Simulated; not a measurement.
# What other settings do to the phonons of (ZnSe)2(CdS)1 [001] superlattice, started as zinc blende, part 2 of 2

Aim: a phonon run on (ZnSe)2(CdS)1 [001] superlattice, started as zinc blende at the usual settings, then tests of other inputs against it.

DFT PBEsol, scalar-relativistic, plane waves, PAW.

So far: Starting point; Zone-centre response.

The structure was built from a prototype and need not be the compound's stable phase.

### 2. Zone-centre response (continued)

Without the LO-TO term. Patterns of degenerate modes are one choice out of their space. The modes at Γ (shares of kinetic energy by element, %):

```csv
mode,frequency (cm⁻¹),symmetry,Cd %,S %,Se %,Zn %
1,0.0,acoustic,26,7,36,30
2,0.0,acoustic,26,7,36,30
3,0.0,acoustic,26,7,36,30
4,52.0,B1,42,3,29,26
5,52.7,B2,44,6,23,28
6,67.0,B2,16,1,35,47
7,69.6,B1,0,14,12,73
8,130.8,A1,47,0,36,16
9,154.6,A1,7,7,27,59
10,177.7,B1,32,0,67,1
11,206.8,B2,1,1,47,52
12,209.7,B1,0,0,54,46
13,209.8,A1,8,4,43,45
14,211.0,B2,0,0,57,43
15,216.7,A1,8,0,54,37
16,259.6,B2,13,85,2,0
17,270.6,B1,0,75,1,23
18,283.2,A1,4,81,3,12
```

Displacements in mode 4 (52.0 cm⁻¹), the largest set to 1:
```
Cd1  1.00 -1.00  0.00
S2  -0.49  0.49  0.00
Se3 -0.72  0.72  0.00
Se4  0.69 -0.69  0.00
Zn5 -0.60  0.60  0.00
Zn6 -0.84  0.84  0.00
```

Displacements in mode 11 (206.8 cm⁻¹), the largest set to 1:
```
Cd1  0.10  0.10  0.00
S2  -0.21 -0.21  0.00
Se3 -0.51 -0.51  0.00
Se4 -0.86 -0.86  0.00
Zn5  0.59  0.59  0.00
Zn6  1.00  1.00  0.00
```

Before it was imposed, the acoustic sum rule was missed by 1.1e-4 eV/Å² and the charge sum rule by 0.011 e. Small misses are needed for a sound result but don't prove that mesh and cutoff are converged. The lowest optical mode is real, 52.0 cm⁻¹.

The log warns of the k mesh: “the force constants stand on the 8×8×8 k-mesh, whose period is 9.27 times the interband length at k = (0.0000, 0.0000, 0.0000), direct gap 0.979 eV, under 14: take them and everything formed from them as unconverged”.

### 3. Test: finite displacements in the unit cell alone

The change under test: finite displacements in the unit cell alone. Against the base run the input also has no field response, no Raman tensors and a cap on SCF iterations.

Contents of input.yaml:

```yaml
crystal:
  lattice:
    - [2.8456250168, 2.8456250168, 0.0]
    - [-2.8238364266, 2.8238364266, 0.0]
    - [2.8347307217, 0.0108942951, 8.6043431778]
  atoms:
    - { symbol: Cd, position: [0.6607017833, 0.3392982167, 0.6785964333] }
    - { symbol: S, position: [0.0727715652, 0.4272284348, 0.8544568696] }
    - { symbol: Se, position: [0.4197694625, 0.0802305375, 0.160461075] }
    - { symbol: Se, position: [0.7580928012, 0.7419071988, 0.4838143976] }
    - { symbol: Zn, position: [0.0004638356, -0.0004638356, -0.0009276713] }
    - { symbol: Zn, position: [0.3382005521, 0.6617994479, 0.3235988959] }
kpoints:
  mp_grid: { grid: [8, 8, 8] }
hamiltonian:
  xc: pbesol
scf:
  occupations: { method: fixed }
  max_iter: 80
output:
  eigenvalues: true
phonons:
  method: fd
```

Command:

```bash
$ dft run input.yaml --threads 8 --pin off --max-ram 14336MiB --backend cpu --events-out ev --progress --plain --runs-dir out
```

Numbers of over 12 decimals in the logs are rounded to 6 here.

What it wrote:

```text
Error: invalid value for `phonons.supercell`: required by the finite-displacement method on a deck with neither qmesh nor qpoints — the diagonal repeat sets the real-space truncation of the force constants; set supercell: [n1, n2, n3], or qmesh: [n1, n2, n3] to solve the wavevectors of that mesh each in its own smallest supercell, or method: dfpt for the supercell-free response
```

It took 0.02 s on 8 threads of AMD EPYC 9R45, shared host; peak memory 0.043 GiB.

The program refused the input before any cycle.

The program's message: “Error: invalid value for `phonons.supercell`: required by the finite-displacement method on a deck with neither qmesh nor qpoints — the diagonal repeat sets the real-space truncation of the force cons …”

The fault put into the input: finite displacements without a supercell.

### 4. Outcome

| Property | Result |
| --- | --- |
| highest optical mode at the zone centre (no LO-TO term), base | 283 cm⁻¹ |
| lowest optical zone-centre mode, base | 52.0 cm⁻¹ |

**Reading.** With finite displacements in the unit cell alone the run was refused at the start: finite displacements without a supercell. With the field response the log warns that the k mesh is coarse for the force constants too, so the frequencies may not be converged. The starting cell was built on a prototype and not taken from a measurement, so the phase need not exist. These are harmonic frequencies at zero temperature: anharmonic shifts, linewidths and thermal expansion are left out.

[Logs are printed without paths, hosts, clocks, repeated set-up lines and the standing remarks that a program may print on its own settings, such as how far it seeks lower states.]

[Hosts, paths, dates, database ids (printed as entryN), source tags and the programs' standing remarks are cut or masked in the printed files.]
